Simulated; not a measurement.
# How the conductance of Ag/AlN/Ag changes with thickness, part 4 of 6

Wanted: T(E), the conductance and its decay constant for Ag/AlN/Ag. Both electrodes are Ag fcc(001); the barrier is AlN rock salt(001) (non-polar). In the first transport cell, after relaxation, the nearest pair of electrode and barrier is Ag–N at 2.61 Å, along the normal, at the lower face and Ag–N at 2.61 Å, along the normal, at the upper one. All share a net of side 2.878 Å, which strains the lower electrode by -1.9 % and the barrier by +0.0 %, against typed lattice constants near PBE's. The first steps treat the bulk electrodes alone.

PBE DFT, plane waves, PAW files (the session's first sound run).

So far, transmission at the Fermi level (a spin, zone mean): step 4 (transmission over a wide range of energy) 0.00173. Also channels of the lower lead: step 4 0.924.

**5. Conductance on a fine mesh, atomic planes in the barrier 2, gap between the electrodes 7.29 Å**

Level of this step: PBE DFT, plane waves, PAW files; ballistic transmission by layer matching between semi-infinite leads.

System of this step: Ag/AlN/Ag. The cell holds 20 atoms: 16 Ag, 2 N and 2 Al. Its edges and angles: a = 2.878 Å, b = 2.878 Å, c = 50.910 Å, α = 90.0°, β = 90.0°, γ = 90.0°. Regions: left electrode, 8 atoms (8 Ag); barrier, 4 atoms (2 N and 2 Al); right electrode, 8 atoms (8 Ag). Vacuum lies along c.

The conductance needs T(E) within ten thermal energies of the Fermi level, on steps under 1.5 kT, and a finer mesh (28×28), since the current can rest on few wavevectors.

Input file input.yaml:

```yaml
crystal:
  lattice:
    - [2.878, 0.0, 0.0]
    - [0.0, 2.878, 0.0]
    - [0.0, 0.0, 50.9099074126]
  atoms:
    - { symbol: Ag, position: [0.5, 0.5, 0.1374977947] }
    - { symbol: Ag, position: [0.0, 0.0, 0.1791685657] }
    - { symbol: Ag, position: [0.5, 0.5, 0.2208393367] }
    - { symbol: Ag, position: [0.0, 0.0, 0.2625101077] }
    - { symbol: Ag, position: [0.5, 0.5, 0.3041808787] }
    - { symbol: Ag, position: [0.0, 0.0, 0.3458516497] }
    - { symbol: Ag, position: [0.5, 0.5, 0.3875224207] }
    - { symbol: Ag, position: [0.0, 0.0, 0.4283644874] }
    - { symbol: "N", position: [0.0, 0.0, 0.479683683] }
    - { symbol: Al, position: [0.5, 0.5, 0.4798639899] }
    - { symbol: "N", position: [0.5, 0.5, 0.5203162792] }
    - { symbol: Al, position: [0.0, 0.0, 0.5201359583] }
    - { symbol: Ag, position: [0.5, 0.5, 0.5716355122] }
    - { symbol: Ag, position: [0.0, 0.0, 0.6124775793] }
    - { symbol: Ag, position: [0.5, 0.5, 0.6541483503] }
    - { symbol: Ag, position: [0.0, 0.0, 0.6958191213] }
    - { symbol: Ag, position: [0.5, 0.5, 0.7374898923] }
    - { symbol: Ag, position: [0.0, 0.0, 0.7791606633] }
    - { symbol: Ag, position: [0.5, 0.5, 0.8208314343] }
    - { symbol: Ag, position: [0.0, 0.0, 0.8625022053] }
kpoints:
  mp_grid: { grid: [10, 10, 1] }
scf:
  occupations: { method: fermi_dirac, width: 0.1 }
  max_iter: 150
hamiltonian:
  xc: pbe
output:
  transmission:
    kmesh: [28, 28]
    e_range: [-0.26, 0.27]
    de: 0.0375
    leads: [[3, 4], [16, 17]]
```

Launch:

```sh
> dft run input.yaml --threads 4 --pin off --max-ram 10240MiB --backend cpu --events-out ev --progress --plain --runs-dir out
```

Numbers of over 12 decimals in the logs are rounded to 6 here.

The log of the run:

```text
[...]
Crystal: 20 atoms, lattice volume = 421.681 Å³
Basis set: ecut = 420 eV, 8239 PW (Γ)
Bands: 192, of which v1, the nominal top of the filled ones, is band 160 counted from 1 (159 counted from 0)
Symmetry: 16 space group operations
[...]
k-points: 21 of 100
[...]
SCF iter   1: F=—  HF=-123293.974601 eV  |F-HF|=—  |Δ(HF+E_count)|=         —  Δρ=1.59e-3  dr2=1.68e-1  ethr=1.77e-3  ⟨swp⟩=6.2  Hψ=15375  notcnv=0  defer=171
[...]
SCF iter   7: F=-123293.974611 eV  HF=-123293.974611 eV  |F-HF|=2.42e-8  |Δ(HF+E_count)|=   1.56e-7  Δρ=3.33e-6  dr2=8.20e-8  ethr=3.13e-11  ⟨swp⟩=12.2  Hψ=16167  notcnv=0
SCF 1 converged in 7 iterations: F = -123293.974611 eV  dr2 = 8.20e-8
[...]
transmission: 408 of 4080 steps passed
transmission: 816 of 4080 steps passed
[...]
transmission: 4080 of 4080 steps passed
SCF converged after 7 iterations
Free energy (F): -123293.974611 eV
[...]
Internal energy: -123293.774123 eV  (E = F + TS)
E sigma→0 (E₀):  -123293.874367 eV
Entropy (-TS):   -0.200488 eV (-10.024 meV/atom)
Fermi energy:    11.111752 eV
[...]
--- Band table (eV; the first three rows and the last of 21) ---
  k-point 0: bands = [... 156 lower, 8.2789, 8.2789, 8.2868, 8.2868, 9.1159, 9.1342, 9.1342, 9.3197, ... 28 higher]
  k-point 1: bands = [... 156 lower, 8.2705, 8.2745, 8.2916, 8.6280, 8.6681, 9.1473, 9.5908, 9.7702, ... 28 higher]
  k-point 2: bands = [... 156 lower, 8.2095, 8.2647, 8.4263, 9.1717, 9.1844, 9.3523, 10.3844, 10.5334, ... 28 higher]
  k-point 20: bands = [... 156 lower, 13.1946, 13.1946, 13.7813, 13.7813, 13.8637, 13.8637, 14.6938, 14.6938, ... 28 higher]
--- Transmission ---
  basis      : 69 plane waves across, 34 finite elements along
  points     : 120, standing for a mesh of 28 x 28
  filling    : by the input's occupations and mesh, since the crystals that have channels conduct as metals do. If one of these is a semiconductor, that mesh has misplaced its level
[...]
filled         : 14.9 meV under the level at which it is neutral
    channels       : 8.890306e-1 a spin
    conductance    : 8.3829e14 S/m² at 300 K; may be off by some 0.0 % by where its bands' edges are placed, 3.1 % from the k-mesh, 0.1 % from the distance to neutral
    slowest decay  : 0.0430 /Å at (0.5000, 0.1786)
[...]
filled         : 6.0 meV under the level at which it is neutral
    channels       : 8.992347e-1 a spin
[...]
slowest decay  : 0.1132 /Å at (0.4643, 0.3214)
  junction   : crystal 0 to crystal 1, 13.73 to 35.79 Å
    transmission   : 6.288083e-2 a spin
    conductance    : 5.8825e13 S/m² at 300 K (5.4484e13 on every other point, 5.8821e13 on every other energy)
    error estimate : 0.0 % from the energy spacing and 0.0 % from band edges of the leads and from resonances (wavevectors taken as independent; lower de), 8.0 % from the k-mesh, 1.8 % from the steps of its leads' Hamiltonians or their offsets (lay more layers), 0.4 % from the distance to neutral
    resistance     : 1.5807e-2 Ω µm² beyond half of each lead's own
```

It took 81 s on 4 threads of Arm Neoverse V2, shared host; peak memory 2.3 GiB; 5.1 min of CPU time.

Numbers from this step:

```yaml
free_energy: -123293.9746 eV
fermi_energy: 11.11 eV
transmission_at_the_fermi_level_a_spin_zone_mean: 0.06288
channels_of_the_lower_lead: 0.8890
channels_of_the_upper_lead: 0.8992
potential_step_in_the_lower_lead: 16.3 meV
ballistic_conductance_of_the_lower_lead: 8.38e14 S/m²
ballistic_conductance_of_the_upper_lead: 8.38e14 S/m²
junction_conductance: 5.88e13 S/m²
error_estimates_by_source_in_the_log_s_order: 0, 0, 8, 1.8, 0.4 %
resistance_area_product_beyond_the_leads: 0.01581 Ω um²
```

One spin. Transmission, zone mean against energy, zero at the Fermi level:

| energy (eV) | transmission, zone mean |
| --- | --- |
| -0.260 | 0.0593 |
| -0.223 | 0.0597 |
| -0.185 | 0.0602 |
| -0.147 | 0.0606 |
| -0.110 | 0.0611 |
| -0.072 | 0.0617 |
| -0.035 | 0.0622 |
| 0.003 | 0.0629 |
| 0.040 | 0.0636 |
| 0.077 | 0.0643 |
| 0.115 | 0.0651 |
| 0.152 | 0.0660 |
| 0.190 | 0.0669 |
| 0.228 | 0.0679 |
| 0.265 | 0.0689 |

One spin. The open channels, zone mean by energy, zero at the Fermi level:

| energy (eV) | lower lead | upper lead |
| --- | --- | --- |
| -0.260 | 0.869 | 0.869 |
| -0.223 | 0.879 | 0.879 |
| -0.185 | 0.879 | 0.879 |
| -0.147 | 0.879 | 0.889 |
| -0.110 | 0.899 | 0.899 |
| -0.072 | 0.899 | 0.899 |
| -0.035 | 0.899 | 0.899 |
| 0.003 | 0.889 | 0.899 |
| 0.040 | 0.899 | 0.899 |
| 0.077 | 0.899 | 0.899 |
| 0.115 | 0.899 | 0.909 |
| 0.152 | 0.909 | 0.909 |
| 0.190 | 0.930 | 0.930 |
| 0.228 | 0.930 | 0.930 |
| 0.265 | 0.930 | 0.930 |

Transmission over k1 and k2. At 0.0025 eV from the Fermi level.

Ten even steps from '0' (0.000) to '9' (0.463), each cell a mean:
```
0000000001234555432100000000
0000000001123333321100000000
0000000000011111110000000000
0000000000000000000000000000
0000000000000000000000000000
0000000000001111100000000000
0010000001112222211100000010
0221000011233444332110000122
0432100012345565543210001234
0542100012356787653210001245
0542100013457999754310001245
0542100012456888654210001245
0432100012345666543210001234
0221000011234444432110000122
0110000001122333221100000011
0000000000011111110000000000
0000000000000000000000000000
0000000000000000000000000000
0000000000011111110000000000
0000000001122333221100000000
0000000001234454432100000000
0000000000011111110000000000
```
Columns: k1 (b1) from -0.5 to 0.464; rows upwards: k2 (b2) from -0.5 to 0.464.

G = 5.9e13 S/m² (1/G = 0.0170 Ω µm²). The largest error estimate is 8 %, from the mesh across the current. In the worse lead the potential repeats within 21 meV, which the program lets pass. By hand, Landauer's formula with T at one energy: G = (e²/h) ΣT / A = 3.874e-5 S × 0.126 / 8.283 Å² = 5.9e13 S/m², with T summed over both spins. The printed value averages T over the Fermi window and is 1.0 times this.

**6. Conductance, atomic planes in the barrier 3, gap between the electrodes 9.33 Å**

System of this step: Ag/AlN/Ag. The cell holds 22 atoms: 16 Ag, 3 N and 3 Al. Its edges and angles: a = 2.878 Å, b = 2.878 Å, c = 52.945 Å, α = 90.0°, β = 90.0°, γ = 90.0°. Regions: left electrode, 8 atoms (8 Ag); barrier, 6 atoms (3 N and 3 Al); right electrode, 8 atoms (8 Ag). Vacuum lies along c.

Barrier layers are added or taken out in the middle, and the relaxed faces stay.

Input file input.yaml:

```yaml
crystal:
  lattice:
    - [2.878, 0.0, 0.0]
    - [0.0, 2.878, 0.0]
    - [0.0, 0.0, 52.9449547523]
  atoms:
    - { symbol: Ag, position: [0.5, 0.5, 0.1322127865] }
    - { symbol: Ag, position: [0.0, 0.0, 0.1722818564] }
    - { symbol: Ag, position: [0.5, 0.5, 0.2123509263] }
    - { symbol: Ag, position: [0.0, 0.0, 0.2524199962] }
    - { symbol: Ag, position: [0.5, 0.5, 0.2924890661] }
    - { symbol: Ag, position: [0.0, 0.0, 0.332558136] }
    - { symbol: Ag, position: [0.5, 0.5, 0.3726272059] }
    - { symbol: Ag, position: [0.0, 0.0, 0.4118994245] }
    - { symbol: "N", position: [0.0, 0.0, 0.4612460621] }
    - { symbol: Al, position: [0.5, 0.5, 0.4614194386] }
    - { symbol: "N", position: [0.5, 0.5, 0.5000054834] }
    - { symbol: Al, position: [0.0, 0.0, 0.4999944639] }
    - { symbol: "N", position: [0.0, 0.0, 0.5387539015] }
    - { symbol: Al, position: [0.5, 0.5, 0.5385805116] }
    - { symbol: Ag, position: [0.0, 0.0, 0.5881005752] }
    - { symbol: Ag, position: [0.5, 0.5, 0.6273727941] }
    - { symbol: Ag, position: [0.0, 0.0, 0.667441864] }
    - { symbol: Ag, position: [0.5, 0.5, 0.7075109339] }
    - { symbol: Ag, position: [0.0, 0.0, 0.7475800038] }
    - { symbol: Ag, position: [0.5, 0.5, 0.7876490737] }
    - { symbol: Ag, position: [0.0, 0.0, 0.8277181436] }
    - { symbol: Ag, position: [0.5, 0.5, 0.8677872135] }
kpoints:
  mp_grid: { grid: [10, 10, 1] }
scf:
  occupations: { method: fermi_dirac, width: 0.1 }
  max_iter: 150
hamiltonian:
  xc: pbe
output:
  transmission:
    kmesh: [28, 28]
    e_range: [-0.26, 0.27]
    de: 0.0375
    leads: [[3, 4], [18, 19]]
```

The log of the run:

```text
[...]
Crystal: 22 atoms, lattice volume = 438.537 Å³
Basis set: ecut = 420 eV, 8549 PW (Γ)
Bands: 197, of which v1, the nominal top of the filled ones, is band 164 counted from 1 (163 counted from 0)
Symmetry: 16 space group operations
[...]
k-points: 21 of 100
[...]
SCF iter   1: F=—  HF=-124217.884941 eV  |F-HF|=—  |Δ(HF+E_count)|=         —  Δρ=2.22e-3  dr2=2.92e-1  ethr=1.77e-3  ⟨swp⟩=6.4  Hψ=15938  notcnv=0  defer=185
[...]
SCF iter   8: F=-124217.875576 eV  HF=-124217.875576 eV  |F-HF|=1.64e-8  |Δ(HF+E_count)|=   8.37e-9  Δρ=1.83e-6  dr2=3.12e-8  ethr=3.05e-11  ⟨swp⟩=12.2  Hψ=16758  notcnv=0
SCF 1 converged in 8 iterations: F = -124217.875576 eV  dr2 = 3.12e-8
[...]
transmission: 432 of 4320 steps passed
transmission: 864 of 4320 steps passed
[...]
transmission: 4320 of 4320 steps passed
SCF converged after 8 iterations
Free energy (F): -124217.875576 eV
[...]
Internal energy: -124217.674264 eV  (E = F + TS)
E sigma→0 (E₀):  -124217.774920 eV
Entropy (-TS):   -0.201311 eV (-9.151 meV/atom)
Fermi energy:    11.167710 eV
[...]
--- Band table (eV; the first three rows and the last of 21) ---
  k-point 0: bands = [... 160 lower, 8.3367, 8.3367, 8.4758, 8.4758, 9.2464, 9.3198, 9.3198, 9.3884, ... 29 higher]
  k-point 1: bands = [... 160 lower, 8.3540, 8.4599, 8.5102, 8.7573, 8.8079, 9.3188, 9.7184, 9.8196, ... 29 higher]
  k-point 2: bands = [... 160 lower, 8.3920, 8.6137, 8.6368, 9.3008, 9.3160, 9.3898, 10.5093, 10.5310, ... 29 higher]
  k-point 20: bands = [... 160 lower, 13.2434, 13.2434, 13.8493, 13.8493, 13.8986, 13.8986, 14.7519, 14.7519, ... 29 higher]
--- Transmission ---
  basis      : 69 plane waves across, 36 finite elements along
  points     : 120, standing for a mesh of 28 x 28
[...]
filled         : 14.2 meV under the level at which it is neutral
    channels       : 8.890306e-1 a spin
[...]
slowest decay  : 0.0403 /Å at (0.5000, 0.1786)
[...]
filled         : 5.1 meV under the level at which it is neutral
    channels       : 8.992347e-1 a spin
[...]
slowest decay  : 0.1128 /Å at (0.4643, 0.3214)
  junction   : crystal 0 to crystal 1, 13.73 to 37.82 Å
    transmission   : 1.226601e-2 a spin
[...]
resistance     : 8.4075e-2 Ω µm² beyond half of each lead's own
```

It took 85 s on 4 threads; peak memory 2.5 GiB; 5.4 min of CPU time.

This step gave:

| Property | Result |
| --- | --- |
| free energy | -124217.8756 eV |
| Fermi energy | 11.17 eV |
| transmission at the Fermi level (a spin, zone mean) | 0.01227 |
| potential step in the lower lead | 16.5 meV |
| potential step in the upper lead | 21 meV |
| junction conductance | 1.17e13 S/m² |
| error estimates by source, in the log's order | 0.1, 0, 20.9, 6.7, 1.1 % |
| resistance-area product beyond the leads | 0.08407 Ω um² |

One spin. The transmission, zone mean by energy, zero at the Fermi level:

| energy (eV) | transmission, zone mean |
| --- | --- |
| -0.260 | 0.0144 |
| -0.223 | 0.0176 |
| -0.185 | 0.0160 |
| -0.147 | 0.0147 |
| -0.110 | 0.0149 |
| -0.072 | 0.0140 |
| -0.035 | 0.0126 |
| 0.003 | 0.0123 |
| 0.040 | 0.0121 |
| 0.077 | 0.0121 |
| 0.115 | 0.0121 |
| 0.152 | 0.0122 |
| 0.190 | 0.0124 |
| 0.228 | 0.0127 |
| 0.265 | 0.0132 |

One spin. Open channels, zone mean against energy, zero at the Fermi level:

| energy (eV) | lower lead | upper lead |
| --- | --- | --- |
| -0.260 | 0.869 | 0.869 |
| -0.223 | 0.879 | 0.879 |
| -0.185 | 0.879 | 0.879 |
| -0.147 | 0.879 | 0.899 |
| -0.110 | 0.899 | 0.899 |
| -0.072 | 0.899 | 0.899 |
| -0.035 | 0.899 | 0.889 |
| 0.003 | 0.889 | 0.899 |
| 0.040 | 0.899 | 0.899 |
| 0.077 | 0.899 | 0.899 |
| 0.115 | 0.899 | 0.909 |
| 0.152 | 0.909 | 0.909 |
| 0.190 | 0.930 | 0.930 |
| 0.228 | 0.930 | 0.930 |
| 0.265 | 0.930 | 0.930 |

Transmission over k1 and k2. At 0.0025 eV from the Fermi level.

Values, 12 rows by 16 columns, each cell a mean:
```
0.000 0.000 0.000 0.001 0.000 0.001 0.007 0.020 0.025 0.014 0.004 0.000 0.000 0.001 0.000 0.000
0.000 0.001 0.004 0.003 0.000 0.006 0.016 0.027 0.030 0.023 0.011 0.002 0.001 0.004 0.003 0.000
0.000 0.001 0.002 0.001 0.001 0.006 0.012 0.017 0.018 0.015 0.010 0.004 0.001 0.001 0.001 0.000
0.014 0.001 0.004 0.005 0.004 0.002 0.002 0.004 0.006 0.003 0.001 0.002 0.005 0.005 0.002 0.000
0.077 0.006 0.017 0.018 0.005 0.003 0.017 0.041 0.050 0.031 0.009 0.001 0.011 0.019 0.012 0.008
0.020 0.013 0.029 0.027 0.005 0.009 0.043 0.091 0.110 0.071 0.026 0.002 0.014 0.032 0.020 0.027
0.029 0.010 0.025 0.024 0.005 0.006 0.033 0.072 0.087 0.056 0.020 0.002 0.013 0.028 0.017 0.020
0.073 0.003 0.010 0.012 0.004 0.001 0.007 0.020 0.025 0.014 0.004 0.001 0.008 0.012 0.007 0.003
0.000 0.000 0.001 0.002 0.003 0.003 0.004 0.004 0.004 0.004 0.004 0.003 0.002 0.001 0.001 0.000
0.000 0.001 0.003 0.002 0.001 0.007 0.017 0.027 0.030 0.023 0.013 0.004 0.000 0.003 0.003 0.000
0.000 0.000 0.003 0.002 0.000 0.003 0.010 0.016 0.018 0.014 0.007 0.001 0.001 0.003 0.002 0.000
0.000 0.000 0.000 0.000 0.000 0.022 0.070 0.017 0.022 0.033 0.066 0.000 0.000 0.000 0.000 0.000
```
Columns: k1 (b1) from -0.5 to 0.464; rows upwards: k2 (b2) from -0.5 to 0.464.

G = 1.2e13 S/m² (1/G = 0.0853 Ω µm²), 0.20 times the step before of this kind. The largest error estimate is 21 %, from the mesh across the current. In the worse lead the potential repeats within 21 meV, which the program lets pass, though it still puts 6.7 % of error on the junction's conductance through them.

**7. Conductance, 24 atoms**

System of this step: Ag/AlN/Ag. The cell holds 24 atoms: 16 Ag, 4 N and 4 Al. Cell: a = 2.878 Å, b = 2.878 Å, c = 54.980 Å, α = 90.0°, β = 90.0°, γ = 90.0°. Regions: left electrode, 8 atoms (8 Ag); barrier, 8 atoms (4 N and 4 Al); right electrode, 8 atoms (8 Ag). Vacuum lies along c.

Barrier layers are added or taken out in the middle, and the relaxed faces stay.

Input file input.yaml:

```yaml
crystal:
  lattice:
    - [2.878, 0.0, 0.0]
    - [0.0, 2.878, 0.0]
    - [0.0, 0.0, 54.980002092]
  atoms:
    - { symbol: Ag, position: [0.5, 0.5, 0.1273190203] }
    - { symbol: Ag, position: [0.0, 0.0, 0.1659049608] }
    - { symbol: Ag, position: [0.5, 0.5, 0.2044909014] }
    - { symbol: Ag, position: [0.0, 0.0, 0.2430768419] }
    - { symbol: Ag, position: [0.5, 0.5, 0.2816627825] }
    - { symbol: Ag, position: [0.0, 0.0, 0.3202487231] }
    - { symbol: Ag, position: [0.5, 0.5, 0.3588346636] }
    - { symbol: Ag, position: [0.0, 0.0, 0.3966532477] }
    - { symbol: "N", position: [0.0, 0.0, 0.4441733532] }
    - { symbol: Al, position: [0.5, 0.5, 0.4443403123] }
    - { symbol: "N", position: [0.5, 0.5, 0.4814875209] }
    - { symbol: Al, position: [0.0, 0.0, 0.4814981093] }
    - { symbol: "N", position: [0.0, 0.0, 0.5185124399] }
    - { symbol: Al, position: [0.5, 0.5, 0.5185018284] }
    - { symbol: "N", position: [0.5, 0.5, 0.5558266118] }
    - { symbol: Al, position: [0.0, 0.0, 0.5556596398] }
    - { symbol: Ag, position: [0.5, 0.5, 0.6033467519] }
    - { symbol: Ag, position: [0.0, 0.0, 0.6411653364] }
    - { symbol: Ag, position: [0.5, 0.5, 0.6797512769] }
    - { symbol: Ag, position: [0.0, 0.0, 0.7183372175] }
    - { symbol: Ag, position: [0.5, 0.5, 0.7569231581] }
    - { symbol: Ag, position: [0.0, 0.0, 0.7955090986] }
    - { symbol: Ag, position: [0.5, 0.5, 0.8340950392] }
    - { symbol: Ag, position: [0.0, 0.0, 0.8726809797] }
kpoints:
  mp_grid: { grid: [10, 10, 1] }
scf:
  occupations: { method: fermi_dirac, width: 0.1 }
  max_iter: 150
hamiltonian:
  xc: pbe
output:
  transmission:
    kmesh: [28, 28]
    e_range: [-0.26, 0.27]
    de: 0.0375
    leads: [[3, 4], [20, 21]]
```

The log of the run:

```text
[...]
Crystal: 24 atoms, lattice volume = 455.393 Å³
Basis set: ecut = 420 eV, 8875 PW (Γ)
Bands: 202, of which v1, the nominal top of the filled ones, is band 168 counted from 1 (167 counted from 0)
Symmetry: 16 space group operations
[...]
k-points: 21 of 100
[...]
channels       : 8.890306e-1 a spin
[...]
slowest decay  : 0.0398 /Å at (0.5000, 0.1786)
[...]
filled         : 5.1 meV under the level at which it is neutral
    channels       : 8.992347e-1 a spin
[...]
slowest decay  : 0.1128 /Å at (0.4643, 0.3214)
  junction   : crystal 0 to crystal 1, 13.73 to 39.86 Å
    transmission   : 2.017900e-3 a spin
[...]
resistance     : 5.2796e-1 Ω µm² beyond half of each lead's own
[key lines of the parts left out:]
SCF converged after 8 iterations
Free energy (F): -125141.790046 eV
Fermi energy:    11.218140 eV
```

Run time: 92 s. Hardware: 4 threads; peak memory 2.6 GiB; 5.8 min of CPU time.

One spin. Table of transmission, zone mean by energy, zero at the Fermi level:

| energy (eV) | transmission, zone mean |
| --- | --- |
| -0.260 | 0.00208 |
| -0.223 | 0.00206 |
| -0.185 | 0.00205 |
| -0.147 | 0.00204 |
| -0.110 | 0.00203 |
| -0.072 | 0.00202 |
| -0.035 | 0.00202 |
| 0.003 | 0.00202 |
| 0.040 | 0.00202 |
| 0.077 | 0.00203 |
| 0.115 | 0.00203 |
| 0.152 | 0.00204 |
| 0.190 | 0.00206 |
| 0.228 | 0.00207 |
| 0.265 | 0.00209 |

G = 1.9e12 S/m² (1/G = 0.529 Ω µm²), 0.16 times the step before of this kind. The largest error estimate is 15 %, from the mesh across the current. In the worse lead the potential repeats within 21 meV, which the program lets pass.

(Continued in part 5 of 6.)

[Logs are printed without paths, hosts, clocks, repeated set-up lines and the standing remarks that a program may print on its own settings, such as how far it seeks lower states.]

[Hosts, paths, dates, database ids (printed as entryN), source tags and the programs' standing remarks are cut or masked in the printed files.]
